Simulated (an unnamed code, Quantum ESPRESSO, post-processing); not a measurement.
# Thickness dependence of honeycomb GaP, part 3 of 7

What does each added layer of honeycomb GaP bring in screening, and what does it do to the gap?

Quantum ESPRESSO 7.5; plane-wave DFT, LDA, GBRV ultrasoft pseudopotentials; geometry by the unnamed code with PAW datasets.

So far. Step 3 (Ground state, 1 layer: no field): The run needed 12 iterations to bring the estimated error under 1e-09 Ry; the largest force on any atom, held or free, is 0.13 eV/Å. Step 6 (Electrostatic potential, 1 layer): The slope in the vacuum is 0.100 eV/Å for an applied 0.10 V/Å, as it should be.

**7. Band structure, 1 layer: no field**

A bands run reads the converged density and follows the path given under K_POINTS.

Contents of n1.f0.bands.in:

```
&control
  prefix = 'n1.f0.bands'
  outdir = './out'
  pseudo_dir = './pseudo'
  calculation = 'bands'
  tefield = .true.
  dipfield = .true.
/
&system
  ibrav = 0
  nat = 2
  ntyp = 2
  ecutwfc = 40
  ecutrho = 200
  occupations = 'smearing'
  smearing = 'fd'
  degauss = 0.004
  edir = 3
  emaxpos = 0.97
  eopreg = 0.04
  eamp = 0.0
  nbnd = 16
/
&electrons
  conv_thr = 1e-07
  mixing_beta = 0.4
  electron_maxstep = 120
  mixing_mode = 'local-TF'
/
ATOMIC_SPECIES
  P   30.9738  p_lda_v1.5.uspp.F.UPF
  Ga  69.7230  ga_lda_v1.4.uspp.F.UPF
CELL_PARAMETERS angstrom
  3.89643134619042 0.00000000000000 -0.00000000000000
  -1.94821567309521 3.37440852990290 -0.00000000000000
  -0.00000000000000 -0.00000000000000 17.40000000000000
ATOMIC_POSITIONS crystal
  P   0.666666666667 0.333333333333 0.488906802612
  Ga  0.333333333333 0.666666666667 0.511093197388
K_POINTS crystal_b
4
  0.0000000000 0.0000000000 0.0000000000 12
  0.5000000000 0.0000000000 0.0000000000 12
  0.3333333333 0.3333333333 0.0000000000 12
  0.0000000000 0.0000000000 0.0000000000 1
```

The run is started by

```console
$ cp -r out/n1.f0.save out/n1.f0.bands.save
$ cp out/n1.f0.xml out/n1.f0.bands.xml
$ OMP_NUM_THREADS=1 mpirun -n 2 pw.x -nk 2 -in n1.f0.bands.in > n1.f0.bands.out
```

What it wrote:

```text
[banner, memory and clock lines left out]
Program PWSCF v.7.5 starts

          URL

     Presently no symmetry can be used with electric field

     Atomic positions and unit cell read from directory:
     ./out/n1.f0.bands.save/

     G-vector sticks info

     bravais-lattice index     =            0
     lattice parameter (alat)  =       7.3632  a.u.
     unit-cell volume          =    1543.8693 (a.u.)^3
     number of atoms/cell      =            2
     number of atomic types    =            2
     number of electrons       =        24.00
     number of Kohn-Sham states=           16
     kinetic-energy cutoff     =      40.0000  Ry
     charge density cutoff     =     200.0000  Ry
     Exchange-correlation=  SLA  PZ   NOGX NOGC
                           (   1   1   0   0   0   0   0)

     celldm(1)=   7.363188  celldm(2)=   0.000000  celldm(3)=   0.000000
     celldm(4)=   0.000000  celldm(5)=   0.000000  celldm(6)=   0.000000

     crystal axes: (cart. coord. in units of alat)
               a(1) = (   1.000000   0.000000  -0.000000 )
               a(2) = (  -0.500000   0.866025  -0.000000 )
               a(3) = (  -0.000000  -0.000000   4.465625 )

     reciprocal axes: (cart. coord. in units 2 pi/alat)
               b(1) = (  1.000000  0.577350  0.000000 )
               b(2) = (  0.000000  1.154701  0.000000 )
               b(3) = (  0.000000  0.000000  0.223933 )

     PseudoPot. # 1 for P  read from file:
     ./pseudo/p_lda_v1.5.uspp.F.UPF
     Pseudo is Ultrasoft + core correction, Zval =  5.0
     Generated by new atomic code, or converted to UPF format
     Using radial grid of  903 points,  6 beta functions with:
                l(1) =   0
                l(2) =   0
                l(3) =   1
                l(4) =   1
                l(5) =   2
                l(6) =   2
     Q(r) pseudized with  8 coefficients,  rinner =    1.300   1.300   1.300
                                                       1.300   1.300

     PseudoPot. # 2 for Ga read from file:
     ./pseudo/ga_lda_v1.4.uspp.F.UPF
     Pseudo is Ultrasoft + core correction, Zval = 19.0
     Generated by new atomic code, or converted to UPF format
     Using radial grid of  871 points,  6 beta functions with:
                l(1) =   0
                l(2) =   0
                l(3) =   1
                l(4) =   1
                l(5) =   2
                l(6) =   2
     Q(r) pseudized with  8 coefficients,  rinner =    1.250   1.250   1.250
                                                       1.250   1.250

     atomic species   valence    mass     pseudopotential
     P                 5.00    30.97380     P ( 1.00)
     Ga               19.00    69.72300     Ga( 1.00)

     No symmetry found

   Cartesian axes

     site n.     atom                  positions (alat units)
         1        P      tau(   1) = (   0.5000000   0.2886751   2.1832743  )
         2        Ga     tau(   2) = (  -0.0000000   0.5773503   2.2823504  )

     number of k points=    37  Fermi-Dirac smearing, width (Ry)=  0.0040
                       cart. coord. in units 2pi/alat
        k(    1) = (   0.0000000   0.0000000   0.0000000), wk =   0.0540541
        k(    2) = (   0.0416667   0.0240563   0.0000000), wk =   0.0540541
        k(    3) = (   0.0833333   0.0481125   0.0000000), wk =   0.0540541
        k(    4) = (   0.1250000   0.0721688   0.0000000), wk =   0.0540541
        k(    5) = (   0.1666667   0.0962250   0.0000000), wk =   0.0540541
        k(    6) = (   0.2083333   0.1202813   0.0000000), wk =   0.0540541
        k(    7) = (   0.2500000   0.1443376   0.0000000), wk =   0.0540541
        k(    8) = (   0.2916667   0.1683938   0.0000000), wk =   0.0540541
        k(    9) = (   0.3333333   0.1924501   0.0000000), wk =   0.0540541
        k(   10) = (   0.3750000   0.2165064   0.0000000), wk =   0.0540541
        k(   11) = (   0.4166667   0.2405626   0.0000000), wk =   0.0540541
        k(   12) = (   0.4583333   0.2646189   0.0000000), wk =   0.0540541
        k(   13) = (   0.5000000   0.2886751   0.0000000), wk =   0.0540541
        k(   14) = (   0.4861111   0.3127314   0.0000000), wk =   0.0540541
        k(   15) = (   0.4722222   0.3367877   0.0000000), wk =   0.0540541
        k(   16) = (   0.4583333   0.3608439   0.0000000), wk =   0.0540541
        k(   17) = (   0.4444444   0.3849002   0.0000000), wk =   0.0540541
        k(   18) = (   0.4305556   0.4089564   0.0000000), wk =   0.0540541
        k(   19) = (   0.4166667   0.4330127   0.0000000), wk =   0.0540541
        k(   20) = (   0.4027778   0.4570690   0.0000000), wk =   0.0540541
        k(   21) = (   0.3888889   0.4811252   0.0000000), wk =   0.0540541
        k(   22) = (   0.3750000   0.5051815   0.0000000), wk =   0.0540541
        k(   23) = (   0.3611111   0.5292377   0.0000000), wk =   0.0540541
        k(   24) = (   0.3472222   0.5532940   0.0000000), wk =   0.0540541
        k(   25) = (   0.3333333   0.5773503   0.0000000), wk =   0.0540541
        k(   26) = (   0.3055556   0.5292377   0.0000000), wk =   0.0540541
        k(   27) = (   0.2777778   0.4811252   0.0000000), wk =   0.0540541
        k(   28) = (   0.2500000   0.4330127   0.0000000), wk =   0.0540541
        k(   29) = (   0.2222222   0.3849002   0.0000000), wk =   0.0540541
        k(   30) = (   0.1944444   0.3367877   0.0000000), wk =   0.0540541
        k(   31) = (   0.1666667   0.2886751   0.0000000), wk =   0.0540541
        k(   32) = (   0.1388889   0.2405626   0.0000000), wk =   0.0540541
        k(   33) = (   0.1111111   0.1924501   0.0000000), wk =   0.0540541
        k(   34) = (   0.0833333   0.1443376   0.0000000), wk =   0.0540541
        k(   35) = (   0.0555556   0.0962250   0.0000000), wk =   0.0540541
        k(   36) = (   0.0277778   0.0481125   0.0000000), wk =   0.0540541
        k(   37) = (   0.0000000   0.0000000   0.0000000), wk =   0.0540541

     Dense  grid:    73829 G-vectors     FFT dimensions: (  36,  36, 150)

     Smooth grid:    52723 G-vectors     FFT dimensions: (  30,  30, 135)

     The potential is recalculated from file :
     ./out/n1.f0.bands.save/charge-density

     negative rho (up, down):  3.742E-04 0.000E+00

     Adding external electric field

     Computed dipole along edir(3) :
        Dipole                0.0966 Ry au,          0.2456 Debye
        Dipole field          0.0008 Ry au,

        Potential amp.       -0.0497 Ry
        Total length         31.5660 bohr

     Starting wfcs are   16 randomized atomic wfcs

     Band Structure Calculation
     Davidson diagonalization with overlap

     ethr =  4.17E-10,  avg # of iterations = 59.1

     End of band structure calculation

          k = 0.0000 0.0000 0.0000 (  6637 PWs)   bands (ev):

   -97.0002 -96.9058 -96.9058 -17.9085 -17.8287 -17.8287 -17.7437 -17.7437
   -14.3623  -5.6458  -3.8170  -3.8170  -1.8718   0.4956   1.4164   1.4164

          k = 0.0417 0.0241 0.0000 (  6651 PWs)   bands (ev):

   -97.0002 -96.9059 -96.9059 -17.9080 -17.8287 -17.8279 -17.7440 -17.7436
   -14.3444  -5.6358  -4.0406  -3.8536  -1.6691   0.5159   1.3889   1.4900

          k = 0.0833 0.0481 0.0000 (  6641 PWs)   bands (ev):

   -97.0002 -96.9059 -96.9058 -17.9067 -17.8284 -17.8255 -17.7449 -17.7435
   -14.2910  -5.6188  -4.5225  -3.9564  -1.2554   0.5695   1.3469   1.7034

          k = 0.1250 0.0722 0.0000 (  6617 PWs)   bands (ev):

   -97.0001 -96.9058 -96.9058 -17.9051 -17.8275 -17.8218 -17.7463 -17.7433
   -14.2024  -5.6841  -4.9853  -4.1084  -0.8743   0.6223   1.4072   2.0384

          k = 0.1667 0.0962 0.0000 (  6611 PWs)   bands (ev):

   -97.0001 -96.9058 -96.9058 -17.9038 -17.8259 -17.8170 -17.7481 -17.7429
   -14.0796  -6.0668  -5.1220  -4.2891  -0.6598   0.6335   1.6740   2.3397

          k = 0.2083 0.1203 0.0000 (  6629 PWs)   bands (ev):

   -97.0002 -96.9058 -96.9058 -17.9034 -17.8230 -17.8116 -17.7502 -17.7422
   -13.9241  -6.6437  -5.0280  -4.4802  -0.6301   0.6045   2.0026   2.4356

          k = 0.2500 0.1443 0.0000 (  6609 PWs)   bands (ev):

   -97.0001 -96.9058 -96.9057 -17.9041 -17.8191 -17.8059 -17.7523 -17.7413
   -13.7389  -7.2453  -4.8594  -4.6669  -0.7170   0.5025   2.0794   2.7584

          k = 0.2917 0.1684 0.0000 (  6607 PWs)   bands (ev):

   -97.0001 -96.9058 -96.9057 -17.9057 -17.8146 -17.8006 -17.7543 -17.7400
   -13.5287  -7.8267  -4.8387  -4.6531  -0.8519   0.2884   2.1531   3.0860

          k = 0.3333 0.1925 0.0000 (  6613 PWs)   bands (ev):

   -97.0001 -96.9058 -96.9057 -17.9080 -17.8101 -17.7960 -17.7561 -17.7385
   -13.3016  -8.3666  -4.9876  -4.4255  -0.9964  -0.0086   2.3341   3.4271

          k = 0.3750 0.2165 0.0000 (  6581 PWs)   bands (ev):

   -97.0001 -96.9057 -96.9055 -17.9102 -17.8060 -17.7923 -17.7574 -17.7368
   -13.0715  -8.8446  -5.1083  -4.1929  -1.1342  -0.3223   2.6025   3.7941

          k = 0.4167 0.2406 0.0000 (  6569 PWs)   bands (ev):

   -97.0001 -96.9057 -96.9054 -17.9122 -17.8029 -17.7897 -17.7583 -17.7354
   -12.8617  -9.2338  -5.1969  -3.9797  -1.2592  -0.5898   2.9274   4.1555

          k = 0.4583 0.2646 0.0000 (  6576 PWs)   bands (ev):

   -97.0001 -96.9057 -96.9054 -17.9135 -17.8010 -17.7881 -17.7588 -17.7343
   -12.7076  -9.4963  -5.2510  -3.8222  -1.3591  -0.7628   3.2667   4.2456

          k = 0.5000 0.2887 0.0000 (  6576 PWs)   bands (ev):

   -97.0001 -96.9058 -96.9054 -17.9140 -17.8004 -17.7876 -17.7590 -17.7340
   -12.6497  -9.5905  -5.2692  -3.7626  -1.4002  -0.8208   3.4669   4.1024

          k = 0.4861 0.3127 0.0000 (  6574 PWs)   bands (ev):

   -97.0001 -96.9058 -96.9054 -17.9136 -17.8005 -17.7877 -17.7590 -17.7341
   -12.6451  -9.5892  -5.3126  -3.7545  -1.3728  -0.7889   3.4650   4.1065

          k = 0.4722 0.3368 0.0000 (  6568 PWs)   bands (ev):

   -97.0001 -96.9057 -96.9054 -17.9126 -17.8009 -17.7878 -17.7588 -17.7346
   -12.6316  -9.5852  -5.4339  -3.7323  -1.3097  -0.6812   3.4553   4.1181

          k = 0.4583 0.3608 0.0000 (  6566 PWs)   bands (ev):

   -97.0001 -96.9057 -96.9054 -17.9109 -17.8015 -17.7881 -17.7586 -17.7353
   -12.6096  -9.5794  -5.6118  -3.6996  -1.2483  -0.4785   3.4241   4.1352

          k = 0.4444 0.3849 0.0000 (  6582 PWs)   bands (ev):

   -97.0002 -96.9057 -96.9054 -17.9087 -17.8023 -17.7884 -17.7583 -17.7362
   -12.5796  -9.5728  -5.8227  -3.6594  -1.2073  -0.1837   3.3460   4.1264

          k = 0.4306 0.4090 0.0000 (  6590 PWs)   bands (ev):

   -97.0002 -96.9057 -96.9054 -17.9062 -17.8032 -17.7888 -17.7579 -17.7373
   -12.5426  -9.5669  -6.0464  -3.6135  -1.1847   0.1812   3.2057   4.0536

          k = 0.4167 0.4330 0.0000 (  6580 PWs)   bands (ev):

   -97.0002 -96.9057 -96.9054 -17.9035 -17.8041 -17.7893 -17.7574 -17.7386
   -12.5002  -9.5635  -6.2665  -3.5631  -1.1755   0.5935   3.0251   4.0506

          k = 0.4028 0.4571 0.0000 (  6582 PWs)   bands (ev):

   -97.0001 -96.9057 -96.9055 -17.9008 -17.8049 -17.7897 -17.7568 -17.7399
   -12.4541  -9.5645  -6.4702  -3.5101  -1.1768   1.0341   2.8396   4.0955

          k = 0.3889 0.4811 0.0000 (  6576 PWs)   bands (ev):

   -97.0002 -96.9057 -96.9055 -17.8984 -17.8055 -17.7902 -17.7562 -17.7413
   -12.4070  -9.5712  -6.6472  -3.4566  -1.1867   1.4835   2.6741   4.1541

          k = 0.3750 0.5052 0.0000 (  6554 PWs)   bands (ev):

   -97.0001 -96.9056 -96.9054 -17.8964 -17.8058 -17.7907 -17.7556 -17.7425
   -12.3622  -9.5838  -6.7899  -3.4061  -1.2034   1.9121   2.5466   4.1012

          k = 0.3611 0.5292 0.0000 (  6550 PWs)   bands (ev):

   -97.0001 -96.9055 -96.9054 -17.8949 -17.8059 -17.7911 -17.7550 -17.7435
   -12.3238  -9.6001  -6.8930  -3.3629  -1.2232   2.2393   2.5025   4.0651

          k = 0.3472 0.5533 0.0000 (  6566 PWs)   bands (ev):

   -97.0001 -96.9056 -96.9055 -17.8941 -17.8059 -17.7914 -17.7546 -17.7443
   -12.2970  -9.6154  -6.9542  -3.3325  -1.2407   2.3061   2.6342   4.1005

          k = 0.3333 0.5774 0.0000 (  6540 PWs)   bands (ev):

   -97.0001 -96.9055 -96.9054 -17.8938 -17.8058 -17.7915 -17.7544 -17.7445
   -12.2869  -9.6224  -6.9741  -3.3210  -1.2483   2.2997   2.7034   4.1678

          k = 0.3056 0.5292 0.0000 (  6560 PWs)   bands (ev):

   -97.0001 -96.9056 -96.9055 -17.8947 -17.8063 -17.7911 -17.7549 -17.7437
   -12.3350  -9.5776  -6.9022  -3.3754  -1.2035   2.3136   2.5705   3.7885

          k = 0.2778 0.4811 0.0000 (  6567 PWs)   bands (ev):

   -97.0001 -96.9056 -96.9055 -17.8965 -17.8082 -17.7901 -17.7558 -17.7420
   -12.4846  -9.4134  -6.7101  -3.5410  -1.0507   2.0911   2.6357   3.2439

          k = 0.2500 0.4330 0.0000 (  6597 PWs)   bands (ev):

   -97.0002 -96.9057 -96.9056 -17.8985 -17.8110 -17.7897 -17.7563 -17.7406
   -12.7152  -9.1187  -6.4307  -3.7898  -0.8002   1.7503   2.6080   3.0205

          k = 0.2222 0.3849 0.0000 (  6593 PWs)   bands (ev):

   -97.0001 -96.9057 -96.9056 -17.9000 -17.8143 -17.7908 -17.7561 -17.7400
   -12.9886  -8.7107  -6.0906  -4.0785  -0.4933   1.4263   2.1756   2.9750

          k = 0.1944 0.3368 0.0000 (  6593 PWs)   bands (ev):

   -97.0001 -96.9057 -96.9056 -17.9009 -17.8177 -17.7937 -17.7552 -17.7403
   -13.2715  -8.2117  -5.7119  -4.3727  -0.1916   1.1514   1.7820   2.6320

          k = 0.1667 0.2887 0.0000 (  6615 PWs)   bands (ev):

   -97.0001 -96.9058 -96.9057 -17.9013 -17.8210 -17.7988 -17.7535 -17.7411
   -13.5409  -7.6407  -5.3156  -4.6483   0.0000   0.9641   1.4749   2.3961

          k = 0.1389 0.2406 0.0000 (  6619 PWs)   bands (ev):

   -97.0001 -96.9058 -96.9058 -17.9018 -17.8239 -17.8053 -17.7515 -17.7420
   -13.7822  -7.0160  -4.9283  -4.8824  -0.0368   0.8815   1.2794   2.3075

          k = 0.1111 0.1925 0.0000 (  6613 PWs)   bands (ev):

   -97.0001 -96.9058 -96.9057 -17.9027 -17.8261 -17.8125 -17.7492 -17.7427
   -13.9869  -6.3673  -5.0650  -4.5591  -0.2747   0.8047   1.2056   2.3284

          k = 0.0833 0.1443 0.0000 (  6609 PWs)   bands (ev):

   -97.0001 -96.9058 -96.9057 -17.9042 -17.8275 -17.8192 -17.7470 -17.7432
   -14.1495  -5.8045  -5.0818  -4.2487  -0.6408   0.6989   1.2215   2.2652

          k = 0.0556 0.0962 0.0000 (  6645 PWs)   bands (ev):

   -97.0002 -96.9059 -96.9058 -17.9062 -17.8283 -17.8244 -17.7453 -17.7435
   -14.2673  -5.6205  -4.6742  -4.0128  -1.1110   0.5963   1.2938   1.8312

          k = 0.0278 0.0481 0.0000 (  6647 PWs)   bands (ev):

   -97.0002 -96.9059 -96.9058 -17.9078 -17.8286 -17.8276 -17.7441 -17.7436
   -14.3385  -5.6329  -4.1049  -3.8665  -1.6109   0.5226   1.3783   1.5169

          k = 0.0000 0.0000 0.0000 (  6637 PWs)   bands (ev):

   -97.0002 -96.9058 -96.9058 -17.9085 -17.8287 -17.8287 -17.7437 -17.7437
   -14.3623  -5.6458  -3.8170  -3.8170  -1.8718   0.4956   1.4164   1.4164

     XML data file, pseudopotentials, collected wavefunctions

```

Read from the output:

| Quantity | Value |
| --- | --- |
| dipole along the normal | 0.05113 e·Å |
| valence top, on the run's zero | -3.321 eV |
| conduction bottom, on the run's zero | -1.872 eV |
| gap by band count | 1.449 eV |

Band numbers count within the set of bands kept for display. The electronic bands at the labelled points (eV, zero at the highest filled level of the SCF mesh; v1 is the highest filled band, c1 the lowest empty one):

```csv
point,v3,v2,v1,c1,c2,c3,c4
Γ,-2.32,-0.50,-0.50,1.45,3.82,4.74,4.74
halfway,-3.92,-1.54,-1.35,2.60,3.82,5.40,6.08
M,-6.27,-1.95,-0.44,1.92,2.50,6.79,7.42
halfway,-6.24,-2.95,-0.24,2.15,3.91,6.35,7.37
K,-6.30,-3.65,0.00,2.07,5.62,6.02,7.49
halfway,-4.32,-1.99,-1.33,3.32,4.29,4.80,5.72
Γ,-2.32,-0.50,-0.50,1.45,3.82,4.74,4.74
```

The electronic bands as a text plot (rows in eV, shown from -6.3 to 4.7 only):

```
    4.5 |++++++                     +             +++++++++++++++
    4.0 | ++++++++++               +                  ++++++++++
    3.6 |+          ++            +                             +
    3.1 |             +++        +                ++++++++
    2.7 |    +++++++++   ++++++++             ++++        ++
    2.2 |   +         +++++    +++++++++++++++              ++
    1.7 | ++               ++++                               ++
    1.3 |+                                                      +
    0.8 |
    0.4 |
   -0.1 |                         ************
   -0.6 |****            *********            ****          *****
   -1.0 |   ******    ***                         **    ****  **
   -1.5 |    **   ******                            ****    **
   -1.9 |      ***      ********                    **  ****
   -2.4 |******                 **                **      *******
   -2.9 |      **                 **            **      **
   -3.3 |        *                  ***     ****
   -3.8 |         **                   *****          **
   -4.2 |                                           **
   -4.7 |           **                            **
   -5.2 |             **
   -5.6 |               *                     ****
   -6.1 |                *********************
         Γ                   M           K                      Γ
```

Along this path the valence top lies at K and the conduction bottom at Γ.

**8. Polarisability from the dipole between 0 and 0.1 V/A, 1 layer**

Numbers from this step:

| Quantity | Value |
| --- | --- |
| change of slope in the vacuum | 0.09999 eV/Å |
| polarisability a cell | 3.178 Å³ |
| sheet polarisability 4πα/A | 3.037 Å |

Table of change of the potential energy, second field less first by z:

```csv
z (Å),"change of the potential energy, second field less first (eV)"
0,-0.362
1,-0.621
2,-0.521
3,-0.421
4,-0.321
5,-0.221
6,-0.123
7,-0.0399
8,-0.00458
9,0.00144
10,0.0156
11,0.0824
12,0.176
13,0.276
14,0.376
15,0.476
16,0.576
17,0.424
```

(Part 3 of 7 ends here.)

[Logs are printed without paths, hosts, clocks, repeated set-up lines and the standing remarks that a program may print on its own settings, such as how far it seeks lower states.]

[Hosts, paths, dates, database ids (printed as entryN), source tags and the programs' standing remarks are cut or masked in the printed files.]

[Maps of the electrostatic potential energy from the unnamed code leave out the sawtooth potential of an applied field or a dipole correction, so their vacuum need not be flat; planar profiles and work functions include it.]
